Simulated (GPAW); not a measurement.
# Geometry or basis: what sets the conductance of a Ga chain with an S atom bridging one bond, part 2 of 3

Aim: the conductance of a Ga chain with an S atom bridging one bond after relaxation, and whether geometry, basis or functional moves it most.

GPAW 26.7.0; GPAW LCAO, PAW setups; relaxation of the junction within the symmetry of its start, lead ends held (the session's first sound run).

So far, transmission at the Fermi level (one spin): step 3 (double-zeta polarised basis) 0.505. Also open channels of the lead at the Fermi level (one spin): step 3 3.

**4. Single-zeta polarised basis**

Level of this step: GPAW LCAO, PAW setups; Landauer transmission from Green's functions with principal layers (ASE), zero bias (GPAW).

One radial function a shell plus polarisation makes the matrices smaller; the question is what that costs.

File run.py:

```python
import json
import numpy as np
from ase import Atoms
from ase.transport.calculators import TransportCalculator
from gpaw import GPAW, FermiDirac
from gpaw.lcao.tools import get_lcao_hamiltonian
from scipy.linalg import eigh

# The junction with lead layers at both ends, along the third cell vector
device = Atoms(
    ['Ga', 'Ga', 'Ga', 'Ga', 'Ga', 'Ga', 'S', 'Ga', 'Ga', 'Ga', 'Ga', 'Ga', 'Ga'],
    positions=[
        [4.50000, 4.50000, 1.27500],
        [4.50000, 4.50000, 3.82500],
        [4.50000, 4.50000, 6.37500],
        [4.50000, 4.50000, 8.92500],
        [4.50000, 4.50000, 11.47500],
        [3.14031, 4.50000, 13.87962],
        [4.92673, 4.50000, 15.40000],
        [3.14031, 4.50000, 16.92038],
        [4.50000, 4.50000, 19.32500],
        [4.50000, 4.50000, 21.87500],
        [4.50000, 4.50000, 24.42500],
        [4.50000, 4.50000, 26.97500],
        [4.50000, 4.50000, 29.52500]],
    cell=[[9.0, 0.0, 0.0], [0.0, 9.0, 0.0], [0.0, 0.0, 30.8]],
    pbc=True)

# One principal layer of the lead: the first 3 atoms of the device
lead = Atoms(
    ['Ga', 'Ga', 'Ga'],
    positions=[
        [4.50000, 4.50000, 1.27500],
        [4.50000, 4.50000, 3.82500],
        [4.50000, 4.50000, 6.37500]],
    cell=[[9.0, 0.0, 0.0], [0.0, 9.0, 0.0], [0.0, 0.0, 7.65]],
    pbc=True)

settings = dict(mode='lcao', basis='szp(dzp)', xc='PBE', h=0.2,
                occupations=FermiDirac(0.1), maxiter=250,
                mixer=dict(beta=0.1, nmaxold=8, weight=100.0),
                convergence=dict(density=0.0001))
energies = np.arange(-2, 2 + 1e-9, 0.025)
eta = 0.0001
n1, n2 = 1, 1
# k and -k transmit alike, so half of the mesh across the current serves
mesh = [(i, j) for i in range(n1) for j in range(n2) if (i, j) <= (-i % n1, -j % n2)]
weights = np.array([1 if (i, j) == (-i % n1, -j % n2) else 2 for i, j in mesh]) / (n1 * n2)


def ground_state(atoms, size, txt):
    atoms.calc = GPAW(kpts={'size': size, 'gamma': True}, symmetry={'tolerance': 1e-3}, txt=txt, **settings)
    atoms.get_potential_energy()
    return atoms.calc.get_fermi_level()


def blocks(atoms, fermi, points, nz, cells):
    """H - E_F S and S between cell 0 and the cells above it, at each point across the current."""
    kz = np.arange(nz) / nz
    calc = atoms.calc.fixed_density(kpts=[(*k, z) for k in points for z in kz], symmetry='off', txt=None)
    H, S = get_lcao_hamiltonian(calc)
    H = (H - fermi * S).reshape(len(H), len(points), nz, *S.shape[1:])
    S = S.reshape(H.shape[1:])
    phases = [np.exp(-2j * np.pi * kz * R) / nz for R in cells]
    return [(np.einsum('skzij,z->ksij', H, p), np.einsum('kzij,z->kij', S, p)) for p in phases]


def pair(a, b):
    return np.block([[a, b], [b.T.conj(), a]])


def count_channels(h, s, cells, nk=240):
    """Half the number of times that the lead's bands cross each energy, unfolded to its shortest repeat."""
    b = len(h) // cells
    bands = []
    for k in (np.arange(nk + 1) + 0.5) / nk:
        hk, sk = h[:b, :b].copy(), s[:b, :b].copy()
        for R in range(1, cells):
            phase, block = np.exp(2j * np.pi * k * R), slice(R * b, (R + 1) * b)
            hk += h[:b, block] * phase + (h[:b, block] * phase).T.conj()
            sk += s[:b, block] * phase + (s[:b, block] * phase).T.conj()
        w, u = eigh(sk)
        x = u[:, w > 1e-5] / w[w > 1e-5]**0.5  # drop near-dependent combinations
        bands.append(np.r_[eigh(x.T.conj() @ hk @ x, eigvals_only=True), [1e9] * (w <= 1e-5).sum()])
    below = np.array(bands)[:, :, None] < energies
    return (below[1:] != below[:-1]).sum((0, 1)) / 2


fermi_lead = ground_state(lead, (1, 1, 15), 'lead.txt')
fermi_device = ground_state(device, (1, 1, 3), 'device.txt')
T, channels, eigen, tail, misfit, shifts = [], [], [], 0.0, 0.0, []
for first in range(0, len(mesh), 657):
    points = [(i / n1, j / n2) for i, j in mesh[first:first + 657]]
    (H0k, S0k), (H1k, S1k), (H2k, _) = blocks(lead, fermi_lead, points, 5, range(3))
    [(Hk, Sk)] = blocks(device, fermi_device, points, 2, [0])
    tail = max(tail, abs(H2k).max())
    for H0, S0, H1, S1, H, S in zip(H0k, S0k, H1k, S1k, Hk, Sk):
        n = len(S0)
        # Shift the lead onto the potential of the device's first layer
        shift = ((H[:, 0, 0] - H0[:, 0, 0]) / S0[0, 0]).real.mean()
        shifts.append(shift)
        misfit = max(misfit, abs(H[:, :n, :n] - H0 - shift * S0).max())
        Tk, Ck, Ek = [], [], []
        for s in range(len(H)):
            t = s % len(H0)  # a lead without moments serves both spins
            h1, s1 = pair(H0[t] + shift * S0, H1[t] + shift * S1), pair(S0, S1)
            leads = dict(h1=h1, s1=s1, energies=energies, eta=eta, eta1=eta, eta2=eta)
            calc = TransportCalculator(h=H[s], s=S, eigenchannels=3, **leads)
            Tk.append(calc.get_transmission())
            Ek.append(np.sort(calc.eigenchannels_ne, axis=0)[::-1])
            Ck.append(count_channels(h1, s1, 6))
        T.append(Tk)
        channels.append(Ck)
        eigen.append(Ek)
T, channels = np.array(T), np.array(channels)
mean, open_channels = np.einsum('kse,k->se', T, weights), np.einsum('kse,k->se', channels, weights)

print(f'basis functions: device {len(S)}, principal layer {n}')
print(f'Fermi level: lead {fermi_lead:.4f} eV, device {fermi_device:.4f} eV; lead shifted by {np.mean(shifts):.4f} eV')
print(f'largest coupling past the next layer {tail:.2e} eV, largest misfit of the first layer {misfit:.3f} eV')
print('  E-E_F (eV)   ' + 'T (one spin)  channels')
for e, t, c in zip(energies, mean.T, open_channels.T):
    print(f'{e:10.3f}  ', *[f'{x:11.4e}' for x in t], *[f'{x:9.4f}' for x in c])

kT = 8.617333e-5 * 300
fine = np.linspace(energies[0], energies[-1], 4001)
both = np.exp(np.interp(fine, energies, np.log(np.maximum(mean.sum(0) * 2 / len(mean), 1e-30))))
fermi = lambda mu: 1 / (1 + np.exp(np.clip((fine - mu) / kT, -200, 200)))
slope = fermi(0) * (1 - fermi(0)) / kT
G = np.trapezoid(both * slope, fine) / 2
seebeck = -np.trapezoid(both * slope * fine, fine) / (2 * G * 300) * 1e6
print(f'conductance at 300 K: {G:.5g} G0 a cell; thermopower {seebeck:.4g} uV/K')
bias = [0.1, 0.2, 0.5, 1.0, 1.5, 2.0]
current = [38.74 * np.trapezoid(both * (fermi(V / 2) - fermi(-V / 2)), fine) for V in bias]
for V, I in zip(bias, current):
    print(f'current from the zero-bias T(E) at {V} V: {I:.5g} uA')
zero = abs(energies).argmin()
json.dump(dict(energies=energies.tolist(), T=mean.tolist(), channels=open_channels.tolist(), G=G, seebeck=seebeck,
               bias=bias, current=current, tail=tail, misfit=misfit, shift=np.mean(shifts), n_device=len(S), n_lead=n,
               fermi=[fermi_lead, fermi_device], energy=device.get_potential_energy(),
               moments=device.get_magnetic_moments().tolist(), mesh=mesh, weights=weights.tolist(),
               T_k=T[:, :, zero].tolist(), eigen=np.array(eigen[0]).tolist()), open('result.json', 'w'))
```

On the command line:

```console
$ OMP_NUM_THREADS=1 OPENBLAS_NUM_THREADS=1 python run.py
```

What it wrote:

```text
basis functions: device 117, principal layer 27
Fermi level: lead -3.1746 eV, device -3.0939 eV; lead shifted by -0.0184 eV
largest coupling past the next layer 5.81e-05 eV, largest misfit of the first layer 0.067 eV
  E-E_F (eV)   T (one spin)  channels
    -2.000    3.5798e-01    1.0000
    -1.975    3.4800e-01    1.0000
    -1.950    3.3595e-01    1.0000
    -1.925    3.2149e-01    1.0000
    -1.900    3.0418e-01    1.0000
    -1.875    2.8351e-01    1.0000
    -1.850    2.5887e-01    1.0000
    -1.825    2.2958e-01    1.0000
    -1.800    1.9485e-01    1.0000
    -1.775    1.5387e-01    1.0000
    -1.750    1.0582e-01    1.0000
    -1.725    5.0103e-02    1.0000
    -1.700    1.1666e-06    0.0000
    -1.675    2.2307e-07    0.0000
    -1.650    1.7334e-07    0.0000
    -1.625    2.0356e-07    0.0000
[...]
1.825    9.5225e-01    3.0000
     1.850    9.5127e-01    3.0000
     1.875    9.5149e-01    3.0000
     1.900    9.5318e-01    3.0000
     1.925    9.5660e-01    3.0000
     1.950    9.6202e-01    3.0000
     1.975    9.6970e-01    3.0000
     2.000    9.7985e-01    3.0000
conductance at 300 K: 0.42903 G0 a cell; thermopower -19.89 uV/K
current from the zero-bias T(E) at 0.1 V: 3.3107 uA
current from the zero-bias T(E) at 0.2 V: 6.5442 uA
current from the zero-bias T(E) at 0.5 V: 15.457 uA
current from the zero-bias T(E) at 1.0 V: 30.111 uA
current from the zero-bias T(E) at 1.5 V: 46.516 uA
current from the zero-bias T(E) at 2.0 V: 66.82 uA
```

Elapsed: 41 s, on 1 thread of Arm Neoverse V1, shared host; peak memory 1 GiB.

This step gave:

```yaml
conductance: 0.4290 G₀
thermopower: -19.89 μV/K
largest_coupling_past_the_next_principal_layer: 5.81e-5 eV
largest_misfit_of_the_first_principal_layer: 0.06731 eV
shift_that_aligns_the_lead: -0.01841 eV
basis_functions_of_the_junction: 117
basis_functions_of_a_principal_layer: 27
transmission_at_the_fermi_level_one_spin: 0.4341
```

One spin. Table of transmission, zone mean by energy, zero at the Fermi level:

energy (eV), transmission, zone mean and a bar:
```
   -2.000       0.36 ###########
   -1.900       0.30 #########
   -1.800       0.19 ######
   -1.700       0.00 
   -1.600       0.00 
   -1.500       0.00 
   -1.400       0.14 ####
   -1.300       0.33 ##########
   -1.225       0.37 ###########
   -1.200       0.37 ###########
   -1.100       0.32 ##########
   -1.000       0.24 #######
   -0.900       0.14 ####
   -0.800       0.06 ##
   -0.700       0.02 #
   -0.600       0.00 
   -0.500       0.01 
   -0.400       0.03 #
   -0.300       0.06 ##
   -0.200       0.13 ####
   -0.100       0.30 #########
    0.000       0.43 #############
    0.100       0.53 ################
    0.200       0.61 ##################
    0.300       0.67 ####################
    0.400       0.73 ######################
    0.500       0.78 #######################
    0.600       0.83 #########################
    0.700       0.87 ##########################
    0.800       0.90 ###########################
    0.900       0.93 ############################
    1.000       0.95 #############################
    1.100       0.98 #############################
    1.200       0.99 ##############################
    1.300       1.00 ##############################
    1.375       1.00 ##############################
    1.400       1.00 ##############################
    1.500       0.99 ##############################
    1.600       0.98 #############################
    1.700       0.97 #############################
    1.800       0.95 #############################
    1.900       0.95 #############################
    2.000       0.98 #############################
```

Crossings of the lead's bands, unfolded to its shortest repeat. The open channels, zone mean by energy, zero at the Fermi level:

```tsv
energy (eV)	open channels, zone mean
-2.000	1
-1.900	1
-1.800	1
-1.700	0
-1.600	0
-1.500	0
-1.400	1
-1.300	1
-1.200	1
-1.100	1
-1.000	1
-0.900	1
-0.800	1
-0.700	1
-0.600	1
-0.500	1
-0.400	1
-0.300	1
-0.200	3
-0.100	3
0.000	3
0.100	3
0.200	3
0.300	3
0.400	3
0.500	3
0.600	3
0.700	3
0.800	3
0.900	3
1.000	3
1.100	3
1.200	3
1.300	3
1.400	3
1.500	3
1.600	3
1.700	3
1.800	3
1.900	3
2.000	3
```

Not self-consistent under bias; the bias window is split evenly. Current through one cell, from the zero-bias transmission against bias:

```tsv
bias (V)	current through one cell, from the zero-bias transmission (μA)
0.100	3.31
0.200	6.54
0.500	15.5
1.000	30.1
1.500	46.5
2.000	66.8
```

The transmission of the three most open eigenchannels by energy, zero at the Fermi level:

```tsv
energy (eV)	channel 1	channel 2	channel 3
-2.000	0.358	0	0
-1.800	0.195	0	0
-1.600	3.4e-7	0	0
-1.400	0.140	0	0
-1.200	0.371	0	0
-1.000	0.236	0	0
-0.800	0.0645	0	0
-0.600	3.6e-4	0	0
-0.400	0.0298	0	0
-0.200	0.103	0.0184	0.00922
0.000	0.300	0.0753	0.0588
0.200	0.490	0.0600	0.0558
0.400	0.623	0.0574	0.0515
0.600	0.716	0.0568	0.0542
0.800	0.781	0.0611	0.0582
1.000	0.825	0.0688	0.0615
1.200	0.853	0.0715	0.0664
1.400	0.867	0.0719	0.0612
1.600	0.872	0.0772	0.0338
1.800	0.870	0.0815	0.00270
2.000	0.865	0.0847	0.0305
```

The conductance, 0.429 G₀, lies 14 % below that of the dzp run.

**5. GPAW, sz: basis = "sz(dzp)"**

One function for each valence shell of the setup, as for a first survey of a large system.

run.py, as its differences from that of step 4:

```diff
@@ -38,3 +38,3 @@
 
-settings = dict(mode='lcao', basis='szp(dzp)', xc='PBE', h=0.2,
+settings = dict(mode='lcao', basis='sz(dzp)', xc='PBE', h=0.2,
                 occupations=FermiDirac(0.1), maxiter=250,
```

What it wrote:

```text
basis functions: device 52, principal layer 12
Fermi level: lead -3.2329 eV, device -3.1587 eV; lead shifted by -0.0198 eV
largest coupling past the next layer 5.75e-05 eV, largest misfit of the first layer 0.062 eV
  E-E_F (eV)   T (one spin)  channels
    -2.000    3.1769e-01    1.0000
    -1.975    3.0415e-01    1.0000
    -1.950    2.8798e-01    1.0000
[...]
1.975    9.6893e-01    3.0000
     2.000    9.8060e-01    3.0000
conductance at 300 K: 0.42426 G0 a cell; thermopower -20.97 uV/K
current from the zero-bias T(E) at 0.1 V: 3.2719 uA
current from the zero-bias T(E) at 0.2 V: 6.4564 uA
current from the zero-bias T(E) at 0.5 V: 15.14 uA
current from the zero-bias T(E) at 1.0 V: 29.514 uA
current from the zero-bias T(E) at 1.5 V: 46.204 uA
current from the zero-bias T(E) at 2.0 V: 67.555 uA
```

Elapsed: 28 s, on 1 thread; peak memory 0.93 GiB.

This step gave:

- conductance: 0.4243 G₀
- thermopower: -20.97 μV/K
- largest coupling past the next principal layer: 5.75e-5 eV
- largest misfit of the first principal layer: 0.06187 eV
- shift that aligns the lead: -0.01982 eV
- basis functions of the junction: 52
- basis functions of a principal layer: 12
- transmission at the Fermi level (one spin): 0.4300

One spin. The transmission, zone mean by energy, zero at the Fermi level:

energy (eV), transmission, zone mean and a bar:
```
   -2.000      0.318 ##########
   -1.900      0.246 #######
   -1.800      0.104 ###
   -1.700      0.000 
   -1.600      0.000 
   -1.500      0.022 #
   -1.400      0.299 #########
   -1.300      0.441 #############
   -1.225      0.462 ##############
   -1.200      0.457 ##############
   -1.100      0.401 ############
   -1.000      0.307 #########
   -0.900      0.201 ######
   -0.800      0.108 ###
   -0.700      0.042 #
   -0.600      0.008 
   -0.500      0.000 
   -0.400      0.014 
   -0.300      0.042 #
   -0.200      0.109 ###
   -0.100      0.283 #########
    0.000      0.430 #############
    0.100      0.528 ################
    0.200      0.605 ##################
    0.300      0.673 ####################
    0.400      0.736 ######################
    0.500      0.785 ########################
    0.600      0.830 #########################
    0.700      0.868 ##########################
    0.800      0.901 ###########################
    0.900      0.929 ############################
    1.000      0.952 #############################
    1.100      0.971 #############################
    1.200      0.984 ##############################
    1.300      0.990 ##############################
    1.350      0.991 ##############################
    1.400      0.989 ##############################
    1.500      0.982 ##############################
    1.600      0.969 #############################
    1.700      0.954 #############################
    1.800      0.943 #############################
    1.900      0.948 #############################
    2.000      0.981 ##############################
```

The conductance, 0.424 G₀, lies 15 % below that of the dzp run.

**6. RPBE in the dzp basis: xc = "RPBE"**

Back in the dzp basis, the functional changes from PBE to RPBE, to set the spread between functionals beside that between bases.

run.py, as its differences from that of step 5:

```diff
@@ -38,3 +38,3 @@
 
-settings = dict(mode='lcao', basis='sz(dzp)', xc='PBE', h=0.2,
+settings = dict(mode='lcao', basis='dzp', xc='RPBE', h=0.2,
                 occupations=FermiDirac(0.1), maxiter=250,
```

What it wrote:

```text
basis functions: device 169, principal layer 39
Fermi level: lead -2.7535 eV, device -2.7218 eV; lead shifted by -0.0168 eV
largest coupling past the next layer 6.04e-05 eV, largest misfit of the first layer 0.070 eV
  E-E_F (eV)   T (one spin)  [channel counts left out]
    -2.000    5.8716e-01
    -1.975    5.9428e-01
    -1.950    6.0113e-01
[...]
1.975    1.0169e+00
     2.000    1.0372e+00
conductance at 300 K: 0.49413 G0 a cell; thermopower -17.14 uV/K
current from the zero-bias T(E) at 0.1 V: 3.8137 uA
current from the zero-bias T(E) at 0.2 V: 7.5432 uA
current from the zero-bias T(E) at 0.5 V: 17.832 uA
current from the zero-bias T(E) at 1.0 V: 34.015 uA
current from the zero-bias T(E) at 1.5 V: 50.715 uA
current from the zero-bias T(E) at 2.0 V: 69.019 uA
```

The job ended after 46 s (1 thread; peak memory 1 GiB).

Numbers from this step:

```
conductance                                    : 0.4941 G₀
thermopower                                    : -17.14 μV/K
largest coupling past the next principal layer : 6.04e-5 eV
largest misfit of the first principal layer    : 0.07035 eV
shift that aligns the lead                     : -0.01684 eV
basis functions of the junction                : 169
basis functions of a principal layer           : 39
transmission at the Fermi level (one spin)     : 0.4998
```

The conductance, 0.494 G₀, lies 0.9 % below that of the dzp run.

**7. The structure as built: geometry = "as built"**

The dzp basis with PBE on the structure as first built shows what the relaxation was worth.

run.py, as its differences from that of step 6:

```diff
@@ -17,5 +17,5 @@
         [4.50000, 4.50000, 11.47500],
-        [3.14031, 4.50000, 13.87962],
-        [4.92673, 4.50000, 15.40000],
-        [3.14031, 4.50000, 16.92038],
+        [4.50000, 4.50000, 14.02500],
+        [6.22467, 4.50000, 15.40000],
+        [4.50000, 4.50000, 16.77500],
         [4.50000, 4.50000, 19.32500],
@@ -38,3 +38,3 @@
 
-settings = dict(mode='lcao', basis='dzp', xc='RPBE', h=0.2,
+settings = dict(mode='lcao', basis='dzp', xc='PBE', h=0.2,
                 occupations=FermiDirac(0.1), maxiter=250,
```

What it wrote:

```text
basis functions: device 169, principal layer 39
Fermi level: lead -2.8498 eV, device -2.8020 eV; lead shifted by -0.0084 eV
largest coupling past the next layer 6.03e-05 eV, largest misfit of the first layer 0.042 eV
  E-E_F (eV)   T (one spin)  channels
    -2.000    6.2348e-02    1.0000
    -1.975    6.0262e-02    1.0000
    -1.950    5.8289e-02    1.0000
[...]
1.975    1.2379e+00    3.0000
     2.000    1.2510e+00    3.0000
conductance at 300 K: 1.0625 G0 a cell; thermopower 0.3415 uV/K
current from the zero-bias T(E) at 0.1 V: 8.2284 uA
current from the zero-bias T(E) at 0.2 V: 16.431 uA
current from the zero-bias T(E) at 0.5 V: 40.634 uA
current from the zero-bias T(E) at 1.0 V: 79.005 uA
current from the zero-bias T(E) at 1.5 V: 111.27 uA
current from the zero-bias T(E) at 2.0 V: 136.56 uA
```

Elapsed: 48 s, on 1 thread; peak memory 1 GiB.

Numbers from this step:

```yaml
conductance: 1.063 G₀
largest_coupling_past_the_next_principal_layer: 6.03e-5 eV
largest_misfit_of_the_first_principal_layer: 0.04162 eV
shift_that_aligns_the_lead: -0.008409 eV
transmission_at_the_fermi_level_one_spin: 1.064
```

The conductance, 1.06 G₀, lies 113 % above that of the dzp run.

**8. All levels side by side**

Times are for 1 thread of Arm Neoverse V1, shared host. The runs compared:

```tsv
no.	run	conductance (G₀)	time	memory (GiB)
1	dzp	0.4988	50 s	1.0
2	szp	0.4290	41 s	1.0
3	sz	0.4243	28 s	0.93
4	dzp RPBE	0.4941	46 s	1.0
5	asbuilt	1.063	48 s	1.0
```

**9. Comparison**

The curves are compared point by point over the common energies.

This step: comparison of transmission and cost over codes, levels and geometry (GPAW 26.7.0).

Ladder, by row:

```tsv
step	code	T at the Fermi level (sum over the listed spins)	conductance (G0)	r.m.s. T(E) from the first	wall time (s)	peak memory (GiB)	threads
dzp	GPAW	0.5048	0.4988	0	49.95	1.03	1
szp	GPAW	0.4341	0.429	0.1278	40.95	1.01	1
sz	GPAW	0.43	0.4243	0.1541	27.76	0.93	1
dzp-RPBE	GPAW	0.4998	0.4941	0.03517	45.92	1.04	1
asbuilt	GPAW	1.064	1.063	0.4019	48.43	1.03	1
```

Table of transmission, zone mean, sum over the listed spins by energy, zero at the Fermi level:

```tsv
energy (eV)	dzp	szp	sz	dzp-RPBE	asbuilt
-2.000	0.546	0.358	0.318	0.587	0.0623
-1.800	0.558	0.195	0.104	0.627	0.0489
-1.600	0.327	3.4e-7	6.2e-6	0.438	0.0434
-1.400	0.129	0.140	0.299	0.246	0.0357
-1.300	0.308	0.332	0.441	0.382	0.0528
-1.275	0.318	0.353	0.454	0.377	0.0568
-1.225	0.309	0.372	0.462	0.342	0.0660
-1.200	0.294	0.371	0.457	0.317	0.0715
-1.000	0.106	0.236	0.307	0.0946	0.151
-0.800	0.00526	0.0645	0.108	0.00267	0.346
-0.600	0.0165	3.6e-4	0.00769	0.0198	0.677
-0.400	0.0767	0.0298	0.0139	0.0788	0.946
-0.200	0.197	0.131	0.109	0.198	1.03
0.000	0.505	0.434	0.430	0.500	1.06
0.200	0.661	0.606	0.605	0.658	1.04
0.400	0.760	0.732	0.736	0.750	1.04
0.600	0.841	0.827	0.830	0.837	1.04
0.800	0.901	0.900	0.901	0.896	1.04
1.000	0.943	0.955	0.952	0.938	1.04
1.200	0.967	0.991	0.984	0.962	1.04
1.350	0.971	1.00	0.991	0.966	1.06
1.375	0.971	1.00	0.990	0.965	1.06
1.400	0.970	1.00	0.989	0.964	1.06
1.600	0.953	0.983	0.969	0.948	1.10
1.800	0.948	0.954	0.943	0.944	1.16
2.000	1.04	0.980	0.981	1.04	1.25
```

(Continued in part 3 of 3.)

[Logs are printed without paths, hosts, clocks, repeated set-up lines and the standing remarks that a program may print on its own settings, such as how far it seeks lower states.]

[Hosts, paths, dates, database ids (printed as entryN), source tags and the programs' standing remarks are cut or masked in the printed files.]
